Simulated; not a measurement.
# linear Pt chain, moments started antiparallel: one chain at several levels of theory, part 3 of 4

How many channels does the linear Pt chain, moments started antiparallel carry, and how sure is the answer?

DFT PBE, plane waves, PAW; relaxation of a chain's period (the session's first sound run).

So far, conductance of the lead as this run defines it (G₀): 4.00 in steps 3, 5 and 7.

## (8) The relaxed wire

This step: DFT RPBE, plane waves, PAW; relaxation of a chain's period.

The relaxation is repeated under another functional. RPBE strengthens the exchange enhancement and tends to longer, weaker bonds than PBE.

Contents of input.yaml:

```yaml
crystal:
  lattice:
    - [7.5, 0.0, 0.0]
    - [0.0, 7.5, 0.0]
    - [0.0, 0.0, 5.168]
  atoms:
    - { symbol: Pt, position: [0.5, 0.5, 0.0], spin: 0.6 }
    - { symbol: Pt, position: [0.5, 0.5, 0.5], spin: -0.6 }
magnetization:
  spin_polarized: true
kpoints:
  mp_grid: { grid: [1, 1, 16] }
scf:
  occupations: { method: fermi_dirac, width: 0.05 }
hamiltonian:
  xc: rpbe
relax:
  cell: { fix: [a, b, alpha, beta, gamma] }
  max_steps: 60
```

On the command line:

```sh
$ dft run input.yaml --threads 4 --pin off --max-ram 8192MiB --backend cpu --events-out ev --progress --plain --runs-dir out
```

Numbers of over 12 decimals in the logs are rounded to 6 here.

Output:

```text
[...]
Crystal: 2 atoms, lattice volume = 290.700 Å³
Basis set: ecut = 420 eV, 5729 PW (Γ), exchange–correlation on 108×108×72 points (8 copies of the dense FFT grid, shifted against one another)
Bands: 23, of which v1, the nominal top of the filled ones, is band 18 counted from 1 (17 counted from 0)
Symmetry: 16 space group operations
[...]
0.000000      -0.113182       0.000000
        0.000000       0.000000      -0.008451
  P = ⅓ Tr σ = -0.0783 GPa (-0.783 kbar)
--- Relaxed structure (5 steps of the walk, 5 accepted, 1 SCFs on fresh bases) ---
[...]
cell:  # Å, volume = 266.3528 Å³
    - [7.5, 0.0, 0.0]
    - [0.0, 7.5, 0.0]
    - [0.0, 0.0, 4.735160]
  atoms:
    - { symbol: Pt, position: [0.5, 0.5, 0.0] }
    - { symbol: Pt, position: [0.5, 0.5, 0.5] }
[key lines of the parts left out:]
SCF converged after 7 iterations
Magnetization: 0.0000 μB (18.0000 up, 18.0000 down)
Free energy (F): -25069.074876 eV
Fermi energy:    -2.739194 eV
```

Elapsed: 9.8 s, on 4 threads of Arm Neoverse V1, shared host; peak memory 0.59 GiB; 33 s of CPU time.

Step by step:

| step | energy less that of the first step (eV) | largest force component (eV/Å) | pressure (GPa) | volume (Å³) |
| --- | --- | --- | --- | --- |
| 1 | 0.0000 | 0.0000 | -1.96 | 290.70 |
| 2 | -0.4127 | 0.0000 | -1.18 | 276.53 |
| 3 | -0.5068 | 0.0000 | 0.52 | 262.36 |
| 4 | -0.5265 | 0.0000 | -0.21 | 267.36 |
| 5 | -0.5280 | 0.0000 | -0.08 | 266.35 |
| 6* | -0.5247 | 0.0000 | -0.08 | 266.35 |

Relaxation steps marked * repeat the geometry before them on a plane-wave basis chosen anew for their cell, so energy and pressure can jump there.

The run keeps the 16 symmetry operations that it works with, so distortions that break them were not tested.

| cell as run | before | after | change |
| --- | --- | --- | --- |
| c (Å) | 5.168 | 4.735 | -8.4 % |

Final coordinates:

```cif
data_structure
_symmetry_space_group_name_H-M 'P 1'
_symmetry_Int_Tables_number 1
_cell_length_a 7.5000
_cell_length_b 7.5000
_cell_length_c 4.7352
_cell_angle_alpha 90.000
_cell_angle_beta 90.000
_cell_angle_gamma 90.000
_cell_volume 266.35
loop_
_atom_site_label
_atom_site_type_symbol
_atom_site_fract_x
_atom_site_fract_y
_atom_site_fract_z
_atom_site_occupancy
Pt1 Pt 0.50000 0.50000 0.00000 1
Pt2 Pt 0.50000 0.50000 0.50000 1
```

The cell's length comes to 4.735 Å, +0.7 % against the first run, with no moment. The two atoms stand evenly on a line, so the true period is half of it.

## (9) The wire at its relaxed period, level RPBE, k-mesh 1×1×17

This step: DFT RPBE, plane waves, PAW; channels and complex bands of a perfect chain.

The channels are counted again under RPBE, at the period that it gave.

Contents of input.yaml:

```yaml
crystal:
  lattice:
    - [7.5, 0.0, 0.0]
    - [0.0, 7.5, 0.0]
    - [0.0, 0.0, 4.7351602673]
  atoms:
    - { symbol: Pt, position: [0.5, 0.5, 0.0] }
    - { symbol: Pt, position: [0.5, 0.5, 0.5] }
kpoints:
  mp_grid: { grid: [1, 1, 17] }
  band_path: { path: ["Γ", Z], npoints: 60 }
scf:
  occupations: { method: fermi_dirac, width: 0.05 }
hamiltonian:
  xc: rpbe
output:
  transmission:
    e_range: [-2, 2]
    de: 0.035
    kmesh: [1, 1]
    reduced_basis: true
    leads: [[0, 0]]
  dos: { projected: true, e_range: [-6, 4] }
```

Output:

```text
[...]
Crystal: 2 atoms, lattice volume = 266.353 Å³
Basis set: ecut = 420 eV, 5207 PW (Γ)
Bands: 22, of which v1, the nominal top of the filled ones, is band 18 counted from 1 (17 counted from 0)
Symmetry: 32 space group operations
[...]
k-points: 9 of 17
[...]
k-point 8: bands = [... 14 lower, -3.8310, -3.8280, -3.7308, -3.7282, -3.4048, -3.1045, 3.3443, 3.3443]
--- Transmission ---
  basis      : 497 plane waves across, 6 finite elements along
  points     : 1, standing for a mesh of 1 x 1
[...]
crystal 0  : Pt2, at the sites [0, 0], period 4.7352 Å: whole cells are its period
[...]
filled         : 15.8 meV over the level at which it is neutral
    channels       : 4.000000e0 a spin
[...]
[key lines of the parts left out:]
SCF converged after 7 iterations
Free energy (F): -25069.074546 eV
Fermi energy:    -2.717109 eV
```

Elapsed: 16 s, on 4 threads; peak memory 0.53 GiB.

The open channels of the lead, one spin by energy, zero at the Fermi level:

| energy (eV) | open channels of the lead, one spin |
| --- | --- |
| -2.00 | 3 |
| -1.90 | 3 |
| -1.79 | 3 |
| -1.69 | 4 |
| -1.58 | 5 |
| -1.48 | 6 |
| -1.37 | 6 |
| -1.23 | 6 |
| -1.12 | 6 |
| -1.02 | 6 |
| -0.92 | 6 |
| -0.81 | 6 |
| -0.70 | 6 |
| -0.60 | 6 |
| -0.49 | 6 |
| -0.39 | 4 |
| -0.28 | 4 |
| -0.18 | 4 |
| -0.07 | 4 |
| -0.01 | 4 |
| 0.07 | 4 |
| 0.17 | 4 |
| 0.28 | 4 |
| 0.38 | 3 |
| 0.48 | 3 |
| 0.59 | 3 |
| 0.69 | 3 |
| 0.80 | 3 |
| 0.91 | 1 |
| 1.01 | 1 |
| 1.11 | 1 |
| 1.22 | 1 |
| 1.36 | 1 |
| 1.47 | 1 |
| 1.57 | 1 |
| 1.68 | 1 |
| 1.78 | 1 |
| 1.89 | 1 |
| 1.99 | 1 |

At the computed energy nearest the Fermi level there are 4 channels a spin, and the thermal average gives 4.00 G₀.

## (10) Comparing the runs

Times are for 4 threads of Arm Neoverse V1, shared host. Results by setting:

| no. | level | conductance of the lead as this run defines it (G₀) | time | memory (GiB) |
| --- | --- | --- | --- | --- |
| 1 | PBE | 4.000 | 16 s | 0.52 |
| 2 | LDA | 4.000 | 16 s | 0.51 |
| 3 | PBEsol | 4.000 | 16 s | 0.51 |
| 4 | RPBE | 4.000 | 16 s | 0.53 |

The runs together. Table of open channels of the lead by energy, zero at the Fermi level:

| energy (eV) | PBE | LDA | PBEsol | RPBE |
| --- | --- | --- | --- | --- |
| -2.000 | 3 | 4 | 3 | 3 |
| -1.790 | 3 | 4 | 4 | 3 |
| -1.615 | 4 | 6 | 6 | 4 |
| -1.405 | 6 | 6 | 6 | 6 |
| -1.195 | 6 | 6 | 6 | 6 |
| -0.985 | 6 | 6 | 6 | 6 |
| -0.810 | 6 | 6 | 6 | 6 |
| -0.600 | 6 | 6 | 6 | 6 |
| -0.390 | 4 | 4 | 4 | 4 |
| -0.215 | 4 | 4 | 4 | 4 |
| -0.005 | 4 | 4 | 4 | 4 |
| 0.205 | 4 | 4 | 4 | 4 |
| 0.415 | 3 | 3 | 3 | 3 |
| 0.590 | 3 | 3 | 3 | 3 |
| 0.800 | 3 | 3 | 3 | 3 |
| 1.010 | 1 | 3 | 1 | 1 |
| 1.185 | 1 | 1 | 1 | 1 |
| 1.395 | 1 | 1 | 1 | 1 |
| 1.605 | 1 | 1 | 1 | 1 |
| 1.815 | 1 | 1 | 1 | 1 |

## (11) Relaxing the period, cutoff 1142.88 eV

This step: DFT PBE, plane waves, norm-conserving; relaxation of a chain's period.

The same functional on other atomic datasets tests how far the result hangs on the treatment of the cores. Against the first PBE run of this kind, the cutoff is 1142.88 eV against 420.

Contents of input.yaml:

```yaml
crystal:
  lattice:
    - [7.5, 0.0, 0.0]
    - [0.0, 7.5, 0.0]
    - [0.0, 0.0, 5.168]
  atoms:
    - { symbol: Pt, position: [0.5, 0.5, 0.0], spin: 0.6 }
    - { symbol: Pt, position: [0.5, 0.5, 0.5], spin: -0.6 }
magnetization:
  spin_polarized: true
kpoints:
  mp_grid: { grid: [1, 1, 16] }
scf:
  occupations: { method: fermi_dirac, width: 0.05 }
hamiltonian:
  xc: pbe
  pseudopotentials: { kind: nc }
relax:
  cell: { fix: [a, b, alpha, beta, gamma] }
  max_steps: 60
```

Output:

```text
[...]
Crystal: 2 atoms, lattice volume = 290.700 Å³
Basis set: ecut = 1142.878222 eV, 25477 PW (Γ), exchange–correlation on 180×180×120 points (8 copies of the dense FFT grid, shifted against one another)
Bands: 23, of which v1, the nominal top of the filled ones, is band 18 counted from 1 (17 counted from 0)
Symmetry: 16 space group operations
[...]
0.000000      -0.102505       0.000000
        0.000000       0.000000      -0.005778
  P = ⅓ Tr σ = -0.0703 GPa (-0.703 kbar)
--- Relaxed structure (5 steps of the walk, 5 accepted, 1 SCFs on fresh bases) ---
[...]
cell:  # Å, volume = 264.5137 Å³
    - [7.5, 0.0, 0.0]
    - [0.0, 7.5, 0.0]
    - [0.0, 0.0, 4.702467]
  atoms:
    - { symbol: Pt, position: [0.5, 0.5, 0.0] }
    - { symbol: Pt, position: [0.5, 0.5, 0.5] }
[key lines of the parts left out:]
SCF converged after 5 iterations
Magnetization: 0.0000 μB (18.0000 up, 18.0000 down)
Free energy (F): -7095.778143 eV
Fermi energy:    -2.774837 eV
```

Run time: 38 s. Hardware: 4 threads; peak memory 1.5 GiB; 2.4 min of CPU time.

The cell's length comes to 4.702 Å, +0.0 % against the first run, with no moment. The two atoms stand evenly on a line, so the true period is half of it.

## (12) Relaxation of atoms and period

This step: DFT PBE, plane waves, PAW; relaxation of a chain's period.

No moment formed, so a run without spin should agree; this checks it and saves time.

input.yaml, the sections that differ from step 11:

```yaml
crystal:
  lattice:
    - [7.5, 0.0, 0.0]
    - [0.0, 7.5, 0.0]
    - [0.0, 0.0, 5.168]
  atoms:
    - { symbol: Pt, position: [0.5, 0.5, 0.0] }
    - { symbol: Pt, position: [0.5, 0.5, 0.5] }
hamiltonian:
  xc: pbe
# kpoints, scf, relax: as in step 11
# magnetization: removed
```

Output:

```text
[...]
Crystal: 2 atoms, lattice volume = 290.700 Å³
Basis set: ecut = 420 eV, 5729 PW (Γ), exchange–correlation on 108×108×72 points (8 copies of the dense FFT grid, shifted against one another)
Bands: 22, of which v1, the nominal top of the filled ones, is band 18 counted from 1 (17 counted from 0)
Symmetry: 32 space group operations
[...]
k-points: 9 of 16
[...]
-0.102380       0.000000       0.000000
        0.000000      -0.102380      -0.000000
        0.000000       0.000000      -0.007994
  P = ⅓ Tr σ = -0.0709 GPa (-0.709 kbar)
--- Relaxed structure (5 steps of the walk, 5 accepted, 1 SCFs on fresh bases) ---
[...]
cell:  # Å, volume = 264.4788 Å³
    - [7.5, 0, 0.0]
    - [0, 7.5, 0.0]
    - [0.0, 0.0, 4.701845]
  atoms:
    - { symbol: Pt, position: [0.5, 0.5, 0.0] }
    - { symbol: Pt, position: [0.5, 0.5, 0.500000] }
[key lines of the parts left out:]
SCF converged after 6 iterations
Free energy (F): -25040.841335 eV
Fermi energy:    -2.797296 eV
```

The job ended after 5 s (4 threads; peak memory 0.51 GiB; 16 s of CPU time).

The cell's length comes to 4.702 Å, -0.0 % against the first run, with spin left out. The two atoms stand evenly on a line, so the true period is half of it.

## (13) Comparing the runs

Times are for 4 threads of Arm Neoverse V1, shared host. The runs compared:

| no. | level | cell length along the wire (Å) | time | memory (GiB) |
| --- | --- | --- | --- | --- |
| 1 | PBE | 4.702 | 9.3 s | 0.57 |
| 2 | LDA | 4.605 | 7.7 s | 0.54 |
| 3 | PBEsol | 4.643 | 10 s | 0.59 |
| 4 | RPBE | 4.735 | 9.8 s | 0.59 |
| 5 | PBE, NC files | 4.702 | 38 s | 1.5 |
| 6 | PBE, no spin | 4.702 | 5 s | 0.51 |

## (14) Two-component spinors

This step: DFT PBE, plane waves, fully relativistic PAW; channels of a perfect chain with spin-orbit coupling.

Spin-orbit coupling mixes the spins and splits bands that cross or touch without it, so it can open or close channels. Fully relativistic datasets take the place of the scalar ones. The window is narrow, since spinor matrices are twice as large.

Contents of input.yaml:

```yaml
crystal:
  lattice:
    - [7.5, 0.0, 0.0]
    - [0.0, 7.5, 0.0]
    - [0.0, 0.0, 4.7018463815]
  atoms:
    - { symbol: Pt, position: [0.5, 0.5, 0.0] }
    - { symbol: Pt, position: [0.5, 0.5, 0.5] }
kpoints:
  mp_grid: { grid: [1, 1, 18] }
  band_path: { path: ["Γ", Z], npoints: 60 }
scf:
  occupations: { method: fermi_dirac, width: 0.05 }
hamiltonian:
  xc: pbe
  pseudopotentials: { kind: paw_fr }
output:
  transmission:
    e_range: [-0.42, 0.42]
    de: 0.035
    kmesh: [1, 1]
    reduced_basis: false
    leads: [[0, 0]]
magnetization:
  noncollinear: true
  spin_orbit: true
```

Output:

```text
[...]
non-collinear run that drives no moment, with spin-orbit: no starting moment large enough to seed its density (crystal.atoms[].spin), no starting occupations that ask for one, no magnetisation constraint and no magnetic field, so the semilocal B_xc is pinned to zero
Crystal: 2 atoms, lattice volume = 264.479 Å³
Basis set: ecut = 420 eV, 5191 PW (Γ)
Bands: 44, of which v1, the nominal top of the filled ones, is band 36 counted from 1 (35 counted from 0)
Symmetry: 32 space group operations + 32 with time reversal
[...]
k-points: 10 of 18
Projection manifold: j_resolved (fully-relativistic pseudo-atomic orbitals)
[...]
SCF iter   1: F=—  HF=-25110.507226 eV  |F-HF|=—  |Δ(HF+E_count)|=         —  Δρ=3.22e-2  dr2=2.00e0  dr2_m=0.00e0 (ungated)  ethr=3.10e-3  |M|=0.00e0 ∫|m|=0.00e0 μB  |m|>n=0.0e0 m-floor=0.0e0 τ_xc=0.0e0  β_m=1.00  ⟨swp⟩=10.4  Hψ=1046  notcnv=0
[...]
spin=Noncollinear: LDOS preconditioning applied to the charge; magnetization (m_x, m_y, m_z) channels mix plain (no charge-response kernel on spin).
SCF iter   2: F=—  HF=-25110.060113 eV  |F-HF|=—  |Δ(HF+E_count)|=   4.47e-1  Δρ=1.76e-2  dr2=5.95e-1  dr2_m=0.00e0 (ungated)  ethr=3.10e-3  |M|=0.00e0 ∫|m|=0.00e0 μB  |m|>n=0.0e0 m-floor=0.0e0 τ_xc=0.0e0  β_m=0.83  ⟨swp⟩=3.0  Hψ=480  notcnv=0  defer=12
[...]
SCF iter   8: F=-25109.952899 eV  HF=-25109.952899 eV  |F-HF|=5.09e-11  |Δ(HF+E_count)|=   4.01e-8  Δρ=5.82e-7  dr2=5.50e-10  dr2_m=0.00e0 (ungated)  ethr=2.78e-10  |M|=0.00e0 ∫|m|=0.00e0 μB  |m|>n=0.0e0 m-floor=0.0e0 τ_xc=0.0e0  ⟨swp⟩=7.0  Hψ=622  notcnv=0
SCF 1 converged in 8 iterations: F = -25109.952899 eV  dr2 = 5.50e-10
[...]
transmission: 8 of 8 steps passed
SCF converged after 8 iterations
Magnetization: |M| = 0.0000 μB,  M = (+0.0000, +0.0000, +0.0000) μB
Absolute magnetization: 0.0000 μB (∫|m|)
  site 0: m = (+0.0000, +0.0000, +0.0000) μB, |m| = 0.0000 μB  (R = 0.97 Å)
  site 1: m = (+0.0000, +0.0000, +0.0000) μB, |m| = 0.0000 μB  (R = 0.97 Å)
Free energy (F): -25109.952899 eV
[...]
Internal energy: -25109.911031 eV  (E = F + TS)
E sigma→0 (E₀):  -25109.931965 eV
Entropy (-TS):   -0.041868 eV (-20.934 meV/atom)
Fermi energy:    -2.698010 eV
[...]
--- Band table (eV; the first three rows and the last of 10) ---
  k-point 0: bands = [... 32 lower, -2.4144, -2.4144, -2.1460, -2.1460, -1.4477, -1.4477, 0.3734, 0.3734, ... 4 higher]
  k-point 1: bands = [... 32 lower, -2.4435, -2.4435, -2.2343, -2.2343, -1.5364, -1.5364, 0.4510, 0.4510, ... 4 higher]
  k-point 2: bands = [... 32 lower, -2.5300, -2.5300, -2.4697, -2.4697, -1.7751, -1.7751, 0.6575, 0.6575, ... 4 higher]
  k-point 9: bands = [... 32 lower, -3.3930, -3.3930, -3.3930, -3.3930, -3.3567, -3.3567, -3.3567, -3.3567, ... 4 higher]
--- Transmission ---
  basis      : 497 plane waves across, 8 finite elements along
  points     : 1, standing for a mesh of 1 x 1
[...]
crystal 0  : Pt2, at the sites [0, 0], period 4.7018 Å: whole cells are its period
[...]
filled         : 18.1 meV over the level at which it is neutral
    channels       : 8.000000e0 of both spins
[...]
```

Run time: 9.3 min. Hardware: 4 threads; peak memory 4.7 GiB; 31 min of CPU time.

Numbers from this step:

- energy at zero smearing: -25109.9320 eV
- conductance of the lead as this run defines it: 4.127 G₀
- channels at the energy nearest the Fermi level, both spins: 8

Table of open channels of the lead, both spins by energy, zero at the Fermi level:

| energy (eV) | open channels of the lead, both spins |
| --- | --- |
| -0.420 | 10 |
| -0.385 | 10 |
| -0.350 | 10 |
| -0.315 | 10 |
| -0.245 | 10 |
| -0.210 | 10 |
| -0.175 | 10 |
| -0.140 | 10 |
| -0.105 | 10 |
| -0.070 | 10 |
| -0.035 | 8 |
| 0.000 | 8 |
| 0.035 | 8 |
| 0.070 | 8 |
| 0.105 | 8 |
| 0.140 | 8 |
| 0.175 | 8 |
| 0.210 | 8 |
| 0.245 | 8 |
| 0.315 | 6 |
| 0.350 | 6 |
| 0.385 | 6 |
| 0.420 | 6 |

The slowest values at each energy, most degenerate partners merged, listed up to 1.5 1/Å. Im kz of the slowest decaying states against energy, zero at the Fermi level:

| energy (eV) | decay 1 (Å⁻¹) | decay 2 (Å⁻¹) | decay 3 (Å⁻¹) | decay 4 (Å⁻¹) |
| --- | --- | --- | --- | --- |
| -0.420 | 0.607 | 1.26 | 1.26 | 1.42 |
| -0.385 | 0.618 | 1.25 | 1.26 | 1.41 |
| -0.350 | 0.629 | 1.25 | 1.26 | 1.41 |
| -0.315 | 0.639 | 1.24 | 1.25 | 1.41 |
| -0.280 | 0.649 | 1.24 | 1.25 | 1.40 |
| -0.245 | 0.659 | 1.24 | 1.25 | 1.40 |
| -0.210 | 0.668 | 1.23 | 1.24 | 1.40 |
| -0.175 | 0.677 | 1.23 | 1.24 | 1.39 |
| -0.140 | 0.686 | 1.23 | 1.24 | 1.39 |
| -0.105 | 0.694 | 1.22 | 1.23 | 1.39 |
| -0.070 | 0.703 | 1.22 | 1.23 | 1.38 |
| -0.035 | 0.0879 | 0.711 | 1.22 | 1.22 |
| 0.000 | 0.160 | 0.718 | 1.21 | 1.22 |
| 0.035 | 0.208 | 0.726 | 1.21 | 1.22 |
| 0.070 | 0.246 | 0.733 | 1.20 | 1.21 |
| 0.105 | 0.278 | 0.741 | 1.20 | 1.21 |
| 0.140 | 0.306 | 0.748 | 1.20 | 1.21 |
| 0.175 | 0.331 | 0.754 | 1.19 | 1.20 |
| 0.210 | 0.354 | 0.761 | 1.19 | 1.20 |
| 0.245 | 0.375 | 0.768 | 1.19 | 1.20 |
| 0.280 | 0.395 | 0.774 | 1.18 | 1.19 |
| 0.315 | 0.0769 | 0.413 | 0.780 | 1.18 |
| 0.350 | 0.112 | 0.430 | 0.786 | 1.17 |
| 0.385 | 0.138 | 0.446 | 0.792 | 1.17 |
| 0.420 | 0.160 | 0.461 | 0.798 | 1.17 |

The electronic bands at the labelled points (eV, zero at the Fermi level):

| point | band 33 | band 34 | band 35 | band 36 | band 37 | band 38 | band 39 | band 40 |
| --- | --- | --- | --- | --- | --- | --- | --- | --- |
| Γ | 0.28 | 0.28 | 0.55 | 0.55 | 1.25 | 1.25 | 3.07 | 3.07 |
| halfway | -0.30 | -0.30 | -0.25 | -0.25 | 0.00 | 0.00 | 1.84 | 1.84 |
| Z | -0.69 | -0.69 | -0.69 | -0.69 | -0.66 | -0.66 | -0.66 | -0.66 |

At the computed energy nearest the Fermi level there are 8 spinor channels, and the thermal average gives 4.13 G₀.

(Part 3 of 4 ends here.)

[Logs are printed without paths, hosts, clocks, repeated set-up lines and the standing remarks that a program may print on its own settings, such as how far it seeks lower states.]

[Hosts, paths, dates, database ids (printed as entryN), source tags and the programs' standing remarks are cut or masked in the printed files.]
